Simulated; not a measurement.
# AlGa7As8 (alloy, x = 0.875, one random ordering in a cell of 16 atoms, cell built by hand): band edges, effective masses and transport

Aim: where do the bands of AlGa7As8 (alloy, x = 0.875, one random ordering in a cell of 16 atoms, cell built by hand) have their extrema, how heavy are electrons and holes, and what Seebeck coefficient follows?

Method: DFT r2SCAN, scalar-relativistic, plane waves, PAW; PAW set soft_1.

The structure was built from a prototype and need not be the compound's stable phase.

### Step 1. The structure

It takes space group F-43m (No. 216, cubic). The conventional cell has a = 11.308 Å, b = 11.308 Å, c = 11.308 Å, α = 90.00°, β = 90.00°, γ = 90.00°. Nearest to Ga lie 4 As at 2.45 Å. Nearest to Al lie 4 As at 2.45 Å. Nearest to As lie 4 Ga at 2.45 Å. As has 3 Ga at 2.45 Å and 1 Al at 2.45 Å nearest. Farther neighbours are not listed.

### Step 2. A first look on a coarse mesh

A cheap first run: it tells metal from semiconductor and sets the mesh and the occupations of what follows.

The input, input.yaml:

```yaml
crystal:
  lattice:
    - [0.0, 5.654, 5.654]
    - [5.654, 0.0, 5.654]
    - [5.654, 5.654, 0.0]
  atoms:
    - { symbol: Ga, position: [0.0, 0.0, 0.0] }
    - { symbol: Ga, position: [0.0, 0.5, 0.0] }
    - { symbol: Ga, position: [0.5, 0.5, 0.0] }
    - { symbol: Ga, position: [0.5, 0.0, 0.0] }
    - { symbol: Ga, position: [0.0, 0.5, 0.5] }
    - { symbol: Ga, position: [0.0, 0.0, 0.5] }
    - { symbol: Ga, position: [0.5, 0.0, 0.5] }
    - { symbol: Al, position: [0.5, 0.5, 0.5] }
    - { symbol: As, position: [0.875, 0.375, 0.875] }
    - { symbol: As, position: [0.875, 0.875, 0.875] }
    - { symbol: As, position: [0.375, 0.875, 0.875] }
    - { symbol: As, position: [0.375, 0.375, 0.875] }
    - { symbol: As, position: [0.875, 0.875, 0.375] }
    - { symbol: As, position: [0.875, 0.375, 0.375] }
    - { symbol: As, position: [0.375, 0.375, 0.375] }
    - { symbol: As, position: [0.375, 0.875, 0.375] }
kpoints:
  mp_grid: { grid: [4, 4, 4] }
hamiltonian:
  xc: r2scan
  pseudopotentials: { kind: paw, paw: { folder: soft_1 } }
scf:
  occupations: { method: gaussian, width: 0.1 }
output:
  forces: true
  stress: true
  eigenvalues: true
```

Command:

```console
dft run input.yaml --threads 4 --pin off --max-ram 10240MiB --backend cpu --events-out ev --progress --plain --runs-dir out
```

Numbers of over 12 decimals in the logs are rounded to 6 here.

Output:

```text
Engine: dft, x86_64-unknown-linux-gnu
Pseudopotentials: kind: paw
Pseudopotential: Ga, paw, valence charge 13, recommended cutoff 500 eV (meta_gga), soft_1/Ga.paw
Pseudopotential: Al, paw, valence charge 3, recommended cutoff 500 eV (meta_gga), soft_1/Al.paw
Pseudopotential: As, paw, valence charge 15, recommended cutoff 500 eV (meta_gga), soft_1/As.paw
Functional definition: r2SCAN
  parameter k0 = 0.174
  parameter k1 = 0.065
  parameter a1 = 4.9479
  exchange = r2scan_x(k0 = k0, k1 = k1, a1 = a1)
  correlation = r2scan_c
Crystal: 16 atoms, lattice volume = 361.491 Å³
Basis set: ecut = 500 eV, 9257 PW (Γ), exchange–correlation on 240×240×240 points (64 copies of the dense FFT grid, shifted against one another)
Bands: 129, of which v1, the nominal top of the filled ones, is band 107 counted from 1 (106 counted from 0)
Symmetry: 24 space group operations
Space group: F-43m (ITA 216), of the structure as read, at distance tolerance 7.1e-5 Å
k-points: 8 of 64 (time reversal used)
Non-local potential: Ga, projectors of the file, l = 0: 2, l = 1: 2, l = 2: 3, l = 3: 1
Non-local potential: Al, projectors of the file, l = 0: 2, l = 1: 2, l = 2: 1
Non-local potential: As, projectors of the file, l = 0: 2, l = 1: 2, l = 2: 3, l = 3: 1
PAW form: soft (Blöchl's): semilocal exchange-correlation on the pseudo side does not see the compensation charge
PAW frozen core: Ga, regenerated for the run's functional (the file was generated under x = pbe(κ = 0.804, μ = 0.219515), c = pbe(β = 0.066725))
PAW frozen core: Al, regenerated for the run's functional (the file was generated under x = pbe(κ = 0.804, μ = 0.219515), c = pbe(β = 0.066725))
PAW frozen core: As, regenerated for the run's functional (the file was generated under x = pbe(κ = 0.804, μ = 0.219515), c = pbe(β = 0.066725))
PAW one-centre angular grid: Ga, 590 points (default); XC on 160 Gauss nodes
PAW one-centre angular grid: Al, 302 points (default); XC on 160 Gauss nodes
PAW one-centre angular grid: As, 590 points (default); XC on 160 Gauss nodes
Initial density: superposition of atomic densities (chi_scale 0.1, normalization cell, long waves kept (reshape's long-wave potential 0.02 eV rms))
Initial wavefunctions: pseudopotential atomic-orbital guess
Functional: x = r2scan, c = r2scan; τ floored in thin density (d = 2e-4 eV/Å³)
iter 1 solved again at ethr=2.20e-3 eV; its pass at ethr=3.10e-3 eV (dr2=4.71e0 eV) is discarded
SCF iter   1: F=—  HF=-65996.627260 eV  |F-HF|=—  |Δ(HF+E_count)|=         —  Δρ=4.86e-2  dr2=4.72e0  dr2_τ=5.05e-2  ethr=2.20e-3  ⟨swp⟩=1.5  Hψ=4976  notcnv=0
preconditioner: auto → Resta (q_TF=auto, 2.500 Å⁻¹)  ε∞=3.2  [insulator: Δε(μ)=0.981 eV  Ē_g=15.167 eV  σ=0.100 eV  W_gap=1.00  n_scr=112 (ndim 8)  ℏωp=22.6 eV  f_vac=0.000  D(μ)=0.00/eV (n_scr^D=0)  ε∞_Penn≈3.2]
SCF iter   2: F=—  HF=-65996.624576 eV  |F-HF|=—  |Δ(HF+E_count)|=   2.68e-3  Δρ=2.64e-2  dr2=1.61e0  dr2_τ=7.62e-3  ethr=2.20e-3  ⟨swp⟩=2.0  Hψ=1208  notcnv=0
SCF iter   3: F=—  HF=-65996.708432 eV  |F-HF|=—  |Δ(HF+E_count)|=   8.39e-2  Δρ=5.52e-3  dr2=1.10e-1  dr2_τ=1.47e-3  ethr=7.50e-4  ⟨swp⟩=2.9  Hψ=1775  notcnv=0
SCF iter   4: F=—  HF=-65996.609887 eV  |F-HF|=—  |Δ(HF+E_count)|=   9.85e-2  Δρ=2.48e-3  dr2=1.66e-2  dr2_τ=1.34e-4  ethr=5.13e-5  ⟨swp⟩=2.0  Hψ=2010  notcnv=0
SCF iter   5: F=—  HF=-65996.617673 eV  |F-HF|=—  |Δ(HF+E_count)|=   7.79e-3  Δρ=5.39e-4  dr2=7.55e-4  dr2_τ=3.30e-5  ethr=7.75e-6  ⟨swp⟩=2.0  Hψ=1728  notcnv=0
SCF iter   6: F=—  HF=-65996.616639 eV  |F-HF|=—  |Δ(HF+E_count)|=   1.03e-3  Δρ=2.10e-4  dr2=8.88e-5  dr2_τ=2.27e-6  ethr=3.53e-7  ⟨swp⟩=2.0  Hψ=1888  notcnv=0
SCF iter   7: F=—  HF=-65996.616811 eV  |F-HF|=—  |Δ(HF+E_count)|=   1.72e-4  Δρ=7.18e-5  dr2=1.42e-5  dr2_τ=2.31e-7  ethr=4.15e-8  ⟨swp⟩=2.0  Hψ=1888  notcnv=0
SCF iter   8: F=—  HF=-65996.616828 eV  |F-HF|=—  |Δ(HF+E_count)|=   1.75e-5  Δρ=1.65e-5  dr2=1.23e-6  dr2_τ=2.19e-8  ethr=6.63e-9  ⟨swp⟩=2.0  Hψ=1664  notcnv=0
SCF iter   9: F=—  HF=-65996.616828 eV  |F-HF|=—  |Δ(HF+E_count)|=   2.11e-7  Δρ=4.82e-6  dr2=1.27e-7  dr2_τ=2.78e-9  ethr=5.77e-10  ⟨swp⟩=2.0  Hψ=1888  notcnv=0
SCF iter  10: F=-65996.616828 eV  HF=-65996.616828 eV  |F-HF|=4.98e-9  |Δ(HF+E_count)|=   1.36e-7  Δρ=1.92e-6  dr2=1.35e-8  dr2_τ=1.51e-10  ethr=4.67e-11  ⟨swp⟩=6.1  Hψ=4165  notcnv=0
SCF 1 converged in 10 iterations: F = -65996.616828 eV  dr2 = 1.35e-8
  greatest PAW one-centre occupation: 0.999 electrons in one spin orbital (limit 2), on the As atom at site 10 (counted from 0), in its partial waves of l = 2
SCF converged after 10 iterations
Free energy (F): -65996.616828 eV
Harris-Foulkes:  -65996.616828 eV  (|F-HF|=4.98e-9)
Internal energy: -65996.616828 eV  (E = F + TS)
E sigma→0 (E₀):  -65996.616828 eV
Fermi energy:    8.027932 eV
--- Per-component energies (eV) ---
  E_band       = -2662.583931
  E_kinetic    = 1584.407208
  E_local      = -28579.948729  (includes V_loc(G=0)·N_el)
  E_nonlocal   = -3772.408295
  E_hartree    = 16529.715868
  E_xc         = -967.236058
  E_vxc        = -1062.627982  (∫ρ·V_xc dr)
  E_paw        = -30718.595699  (= ΣΔE_a)
  E_vpaw       = -3946.589209  (= ΣTr[D̂ρ^β])
  E_aug_tail   = 0.000377  (compensation charges beyond the density's cutoff)
  E_vtau       = 55.146252  (kinetic-family band-sum trace: ∫τ·v_τ [+ j·A + Jᵃ·Aᵃ] dr)
  E_ewald      = -20056.260781
  E_core_change = -16.290720  (= ΣΔE_core)
  E_smearing   = -0.000000  (= −TS)
  E_closure    = -0.000000  (closes the sum)
  Σ components = -65996.616828   (vs F -65996.616828, Δ=0.00e0)
--- Forces (eV/Å), atoms counted from 1 ---
  atom   1  Ga     0.00000000    -0.00000000    -0.00000000
  atom   2  Ga     0.00000000     0.02950290    -0.00000000
  atom   3  Ga     0.00000000    -0.00000000    -0.02950290
  atom   4  Ga     0.02950290    -0.00000000     0.00000000
  atom   5  Ga    -0.02950290     0.00000000     0.00000000
  atom   6  Ga     0.00000000    -0.00000000     0.02950290
  atom   7  Ga     0.00000000    -0.02950290    -0.00000000
  atom   8  Al    -0.00000000     0.00000000     0.00000000
  atom   9  As    -0.00147343     0.00147343    -0.00147343
  atom  10  As     0.00147343     0.00147343     0.00147343
  atom  11  As     0.00147343    -0.00147343    -0.00147343
  atom  12  As    -0.01697614    -0.01697614     0.01697614
  atom  13  As    -0.00147343    -0.00147343     0.00147343
  atom  14  As     0.01697614    -0.01697614    -0.01697614
  atom  15  As     0.01697614     0.01697614     0.01697614
  atom  16  As    -0.01697614     0.01697614    -0.01697614
  max |Σ_I F_I| component: 2.78e-17 eV/Å
--- Stress (GPa, compression-positive) ---
        0.516790       0.000000      -0.000000
        0.000000       0.516790       0.000000
       -0.000000       0.000000       0.516790
  P = ⅓ Tr σ = 0.5168 GPa (5.168 kbar)
--- Band table (eV; the first three rows and the last of 8) ---
  k-point 0: bands = [... 103 lower, 6.3373, 7.4536, 7.4536, 7.4536, 8.5928, 8.8651, 8.8651, 8.8651, ... 18 higher]
  k-point 1: bands = [... 103 lower, 6.4381, 6.4381, 7.2244, 7.2244, 9.0653, 9.4509, 9.4509, 9.4939, ... 18 higher]
  k-point 2: bands = [... 103 lower, 6.7485, 6.7485, 6.8172, 6.8172, 9.3526, 9.4885, 9.9127, 9.9127, ... 18 higher]
  k-point 7: bands = [... 103 lower, 6.1124, 6.1700, 6.1875, 6.1988, 10.7292, 10.8581, 10.8922, 11.0152, ... 18 higher]
```

Elapsed: 37 s, on 4 threads of Intel Xeon at 2.50GHz (Skylake/Cascade Lake), shared host; peak memory 2 GiB; 2.2 min of CPU time.

In the SCF lines HF is the Harris–Foulkes energy and dr2 the Hartree energy of the density residual, in eV; the loop may stop once dr2 is under the threshold and the program's other checks hold. Hψ counts applications of the Hamiltonian.

Numbers from this step:

```yaml
free_energy: -65996.6168 eV
pressure: 0.5168 GPa
energy_per_atom: -4124.7886 eV
volume_per_atom: 22.59 Å³/atom
vbm_k: 0, 0, 0
cbm_k: 0, 0, 0
gap_on_the_ground_state_mesh: 1.139 eV
direct_gap_on_the_ground_state_mesh: 1.139 eV
```

The cell starts near rest (0.5 GPa), and the mesh shows a gap of 1.14 eV.

### Step 3. Relaxing the structure

Gaps and masses hang on the geometry, which is therefore relaxed at this level first.

Changes to input.yaml since step 2:

```diff
@@ -28,3 +28,3 @@
 scf:
-  occupations: { method: gaussian, width: 0.1 }
+  occupations: { method: gaussian, width: 0.02 }
 output:
@@ -33 +33,10 @@
   eigenvalues: true
+  write_density: true
+  write_potential: true
+  elf: true
+  volumetric_format: npy
+relax:
+  adjacent_minimum: "off"
+  f_tol: 0.005
+  max_steps: 80
+  cell: { stress_tol: 0.05 }
```

Output:

```text
[...]
Crystal: 16 atoms, lattice volume = 361.491 Å³
Basis set: ecut = 500 eV, 9257 PW (Γ), exchange–correlation on 240×240×240 points (64 copies of the dense FFT grid, shifted against one another)
Bands: 129, of which v1, the nominal top of the filled ones, is band 107 counted from 1 (106 counted from 0)
Symmetry: 24 space group operations
[...]
k-points: 8 of 64 (time reversal used)
[...]
SCF iter  10: F=-65996.616828 eV  HF=-65996.616828 eV  |F-HF|=4.86e-9  |Δ(HF+E_count)|=   1.35e-7  Δρ=1.92e-6  dr2=1.35e-8  dr2_τ=1.51e-10  ethr=4.67e-11  ⟨swp⟩=9.2  Hψ=7213  notcnv=0
SCF 1 converged in 10 iterations: F = -65996.616828 eV  dr2 = 1.35e-8
[...]
relax step   1: F+E_penalty+E_count = -65996.61682813 eV  Δ(F+E_penalty+E_count) = +0.000e0 eV  max|allowed force component| = 2.950e-2 eV/Å  Δτ_max = 0.0000 Å  P = +0.517 GPa  Ω = 361.491 Å³  (10 SCF iters, dr2 threshold 1.00e-7 eV, accepted)
Crystal: 16 atoms, lattice volume = 363.902 Å³
[...]
SCF iter   6: F=-65996.620646 eV  HF=-65996.620646 eV  |F-HF|=1.13e-7  |Δ(HF+E_count)|=   1.79e-7  Δρ=6.27e-6  dr2=1.29e-7  dr2_τ=1.54e-9  ethr=3.12e-10  ⟨swp⟩=9.9  Hψ=8123  notcnv=0
SCF 2 converged in 6 iterations: F = -65996.620646 eV  dr2 = 1.29e-7
[...]
relax step   2: F+E_penalty+E_count = -65996.62064582 eV  Δ(F+E_penalty+E_count) = -3.818e-3 eV  max|allowed force component| = 5.775e-3 eV/Å  Δτ_max = 0.0031 Å  P = +0.023 GPa  Ω = 363.902 Å³  energy of the carried Pulay correction = -5.545e-4 eV  (6 SCF iters, dr2 threshold 6.68e-7 eV, accepted)
Crystal: 16 atoms, lattice volume = 364.040 Å³
Basis set: ecut = 500 eV, 9305 PW (Γ), exchange–correlation on 240×240×240 points (64 copies of the dense FFT grid, shifted against one another)
[...]
SCF iter   6: F=-65996.620647 eV  HF=-65996.620647 eV  |F-HF|=1.02e-10  |Δ(HF+E_count)|=  4.66e-10  Δρ=5.80e-7  dr2=1.69e-9  dr2_τ=1.90e-11  ethr=1.00e-12  ⟨swp⟩=5.5  Hψ=5411  notcnv=0
SCF 3 converged in 6 iterations: F = -65996.620647 eV  dr2 = 1.69e-9
[...]
relax step   3: F+E_penalty+E_count = -65996.62064697 eV  Δ(F+E_penalty+E_count) = -1.154e-6 eV  max|allowed force component| = 2.222e-3 eV/Å  Δτ_max = 0.0010 Å  P = -0.005 GPa  Ω = 364.040 Å³  energy of the carried Pulay correction = -5.862e-4 eV  (6 SCF iters, dr2 threshold 2.08e-9 eV, accepted)
[...]
SCF iter   5: F=-65996.621253 eV  HF=-65996.621253 eV  |F-HF|=1.46e-11  |Δ(HF+E_count)|=  9.90e-10  Δρ=1.34e-7  dr2=2.93e-11  dr2_τ=3.22e-12  ethr=1.00e-12  ⟨swp⟩=6.9  Hψ=4827  notcnv=0
SCF 4 converged in 5 iterations: F = -65996.621253 eV  dr2 = 2.93e-11
relax step   4: F+E_penalty+E_count = -65996.62125282 eV  Δ(F+E_penalty+E_count) = -6.058e-4 eV  max|allowed force component| = 2.221e-3 eV/Å  Δτ_max = 0.0000 Å  P = -0.003 GPa  Ω = 364.040 Å³  stress off target by 3.49e-3 GPa  SCF on the basis re-selected at this cell (its energy is not comparable with the rows above)  (5 SCF iters)
basis re-selected at this cell: Δ(F+E_penalty+E_count) = -6.058e-4 eV, ΔP = +0.001 GPa vs the last step (what re-selecting the basis moved, of the pressure what is left beyond the Pulay correction that the steps carried, after the strain that the cell walked since its last selection, with what the two solves' SCF thresholds leave and, on support functions, any second-order correction that the steps lacked; it is no m [...]
SCF converged after 5 iterations
Free energy (F): -65996.621253 eV
[...]
Internal energy: -65996.621253 eV  (E = F + TS)
E sigma→0 (E₀):  -65996.621253 eV
Fermi energy:    7.907473 eV
[...]
--- Forces (eV/Å), atoms counted from 1 ---
  atom   1  Ga    -0.00000000    -0.00000000    -0.00000000
  atom   2  Ga     0.00000000     0.00132422    -0.00000000
  atom   3  Ga    -0.00000000    -0.00000000    -0.00132422
  atom   4  Ga     0.00132422     0.00000000    -0.00000000
  atom   5  Ga    -0.00132422    -0.00000000    -0.00000000
  atom   6  Ga    -0.00000000    -0.00000000     0.00132422
  atom   7  Ga    -0.00000000    -0.00132422    -0.00000000
  atom   8  Al    -0.00000000     0.00000000     0.00000000
  atom   9  As     0.00097985    -0.00097985     0.00097985
  atom  10  As    -0.00097985    -0.00097985    -0.00097985
  atom  11  As    -0.00097985     0.00097985     0.00097985
  atom  12  As    -0.00222129    -0.00222129     0.00222129
  atom  13  As     0.00097985     0.00097985    -0.00097985
  atom  14  As     0.00222129    -0.00222129    -0.00222129
  atom  15  As     0.00222129     0.00222129     0.00222129
  atom  16  As    -0.00222129     0.00222129    -0.00222129
  max |Σ_I F_I| component: 2.69e-17 eV/Å
--- Stress (GPa, compression-positive) ---
       -0.003489      -0.000000       0.000000
        0.000000      -0.003489       0.000000
       -0.000000       0.000000      -0.003489
  P = ⅓ Tr σ = -0.0035 GPa (-0.035 kbar)
--- Band table (eV; the first three rows and the last of 8) ---
  k-point 0: bands = [... 103 lower, 6.2563, 7.3625, 7.3625, 7.3625, 8.4520, 8.7511, 8.7511, 8.7511, ... 18 higher]
  k-point 1: bands = [... 103 lower, 6.3556, 6.3556, 7.1359, 7.1359, 8.9522, 9.3639, 9.3639, 9.3880, ... 18 higher]
  k-point 2: bands = [... 103 lower, 6.6596, 6.6596, 6.7362, 6.7362, 9.2396, 9.3693, 9.8154, 9.8154, ... 18 higher]
  k-point 7: bands = [... 103 lower, 6.0265, 6.0944, 6.1141, 6.1149, 10.6162, 10.7507, 10.7865, 10.9094, ... 18 higher]
--- Relaxed structure (3 steps of the walk, 3 accepted, 1 SCFs on fresh bases) ---
  F+E_penalty+E_count = -65996.62125282 eV   max|allowed force component| = 2.221e-3 eV/Å   (the final SCF, on the basis selected at the relaxed cell)
  cell:  # Å, volume = 364.0397 Å³
    - [0, 5.667257, 5.667257]
    - [5.667257, 0, 5.667257]
    - [5.667257, 5.667257, 0]
  atoms:
    - { symbol: Ga, position: [0, 0, 0] }
    - { symbol: Ga, position: [0.000209786, 0.499790, 0.000209786] }
    - { symbol: Ga, position: [0.499790, 0.499790, 0.000209786] }
    - { symbol: Ga, position: [0.499790, 0.000209786, 0.000209786] }
    - { symbol: Ga, position: [0.000209786, 0.499790, 0.499790] }
    - { symbol: Ga, position: [0.000209786, 0.000209786, 0.499790] }
    - { symbol: Ga, position: [0.499790, 0.000209786, 0.499790] }
    - { symbol: Al, position: [0.5, 0.5, 0.5] }
    - { symbol: As, position: [0.875005, 0.374986, 0.875005] }
    - { symbol: As, position: [0.875005, 0.875005, 0.875005] }
    - { symbol: As, position: [0.374986, 0.875005, 0.875005] }
    - { symbol: As, position: [0.375108, 0.375108, 0.874677] }
    - { symbol: As, position: [0.875005, 0.875005, 0.374986] }
    - { symbol: As, position: [0.874677, 0.375108, 0.375108] }
    - { symbol: As, position: [0.375108, 0.375108, 0.375108] }
    - { symbol: As, position: [0.375108, 0.874677, 0.375108] }
```

The job ended after 2.5 min (4 threads; peak memory 2.1 GiB).

Step by step:

```
step  energy less that of the first step (eV)  largest force component (eV/Å)  pressure (GPa)  volume (Å³)
   1                                   0.0000                          0.0295            0.52       361.49
   2                                  -0.0038                          0.0058            0.02       363.90
   3                                  -0.0038                          0.0022            0.00       364.04
  4*                                  -0.0044                          0.0022            0.00       364.04
```

Relaxation steps marked * repeat the geometry before them on a plane-wave basis chosen anew for their cell, so energy and pressure can jump there.

The run keeps the 24 symmetry operations that it works with, so distortions that break them were not tested.

```
conventional cell, symmetrised  before   after  change
                         a (Å)  11.308  11.335  +0.2 %
                         b (Å)  11.308  11.335  +0.2 %
                         c (Å)  11.308  11.335  +0.2 %
              volume (Å³/atom)   22.59   22.75  +0.7 %
```

Numbers from this step:

| Quantity | Value |
| --- | --- |
| free energy | -65996.6213 eV |
| pressure | -0.003489 GPa |
| energy per atom | -4124.7888 eV |
| volume per atom | 22.75 Å³/atom |
| gap on the ground-state mesh | 1.090 eV |
| direct gap on the ground-state mesh | 1.090 eV |

Electrostatic potential energy in the ac plane at fractional y = 0.500, with atoms of Ga and Al within 0.2 Å of it. With pseudopotentials it is smooth inside the atoms' cores, unlike the true potential.

Ten even steps from '0' (-9 eV) to '9' (34 eV), each cell a mean:
```
9832333322799323333227
4522321232245223212222
2112320012221123200122
3333320002333333200023
4444432001344444320013
4444443222344444432223
4444444333344444443333
3444444322233444443222
1234444310002344443123
7224444300320234443159
9723444310572034443249
9832333320253023333227
5522321222000023212222
1112320012210123200132
3333320002333333200023
4444432001344444320013
4444443222344444432223
4444444333344444443333
3444444322234444443222
2234444312322344443123
7224444315872244443158
9723444315997134443249
```
Columns run along a (8.0 Å; values clipped at the 3rd and 97th percentile), rows up along c (8.0 Å). Atoms in or near the plane, at fractional coordinates: Ga at (0.00, 0.00), Ga at (0.50, 0.00), Ga at (0.00, 0.50), Al at (0.50, 0.50).

Valence density in the ac plane at fractional y = 0.500, with atoms of Ga and Al within 0.2 Å of it. It is the smooth field of the valence electrons, not physical close to the nuclei.

Ten steps, logarithmic in the rise over the least value, from '0' (0 e/Å³) to '9' (32 e/Å³), each cell a mean:
```
9731111112697311111126
4421111111244211111112
1111112211111111122111
0000112221100001122211
0000011221100000112211
0000001111100000011111
0000000111100000001111
1000000011100000000111
2100000000000000000123
6310000000000000000147
9621000000000000000149
9731111111000011111126
5421111111100011111112
1111112221100011122111
0000112221100001122211
0000001221100000112211
0000000111100000011111
0000000111100000001111
1000000011110000000111
2100000012321000000123
6310000014763100000147
9621000015996210000149
```
Columns run along a (8.0 Å), rows up along c (8.0 Å). Atoms in or near the plane, at fractional coordinates: Ga at (0.00, 0.00), Ga at (0.50, 0.00), Ga at (0.00, 0.50), Al at (0.50, 0.50).

ELF in the ac plane at fractional y = 0.500, with atoms of Ga and Al within 0.2 Å of it. It is the smooth field of the valence electrons, not physical close to the nuclei.

Ten even steps from '0' (0.02) to '9' (0.87), each cell a mean:
```
0024777752000247777520
1124777785211248877852
3224787677532248876785
4224677667753246776677
5212467777753124677777
5200247888752001467887
5200025899963000146887
4200002699974100024444
2221001356653210012222
0222233420001343233210
0024556762130576555310
0024777897210699777520
1124777899720699877752
3224787789962599876785
5224677678874368876677
5212467777763125777777
5200146787753002467877
5200014677752000246777
4210002444442100024444
2211001222222200012222
0222222221002222222210
0024555531000245554310
```
Columns run along a (8.0 Å), rows up along c (8.0 Å). Atoms in or near the plane, at fractional coordinates: Ga at (0.00, 0.00), Ga at (0.50, 0.00), Ga at (0.00, 0.50), Al at (0.50, 0.50).

[end of part 1 of 3]

[Launcher and loader lines and one remark on files are left out of these logs.]

[Logs are printed without paths, hosts, clocks, repeated set-up lines and the standing remarks that a program may print on its own settings, such as how far it seeks lower states.]

[Hosts, paths, dates, database ids (printed as entryN), source tags and the programs' standing remarks are cut or masked in the printed files.]
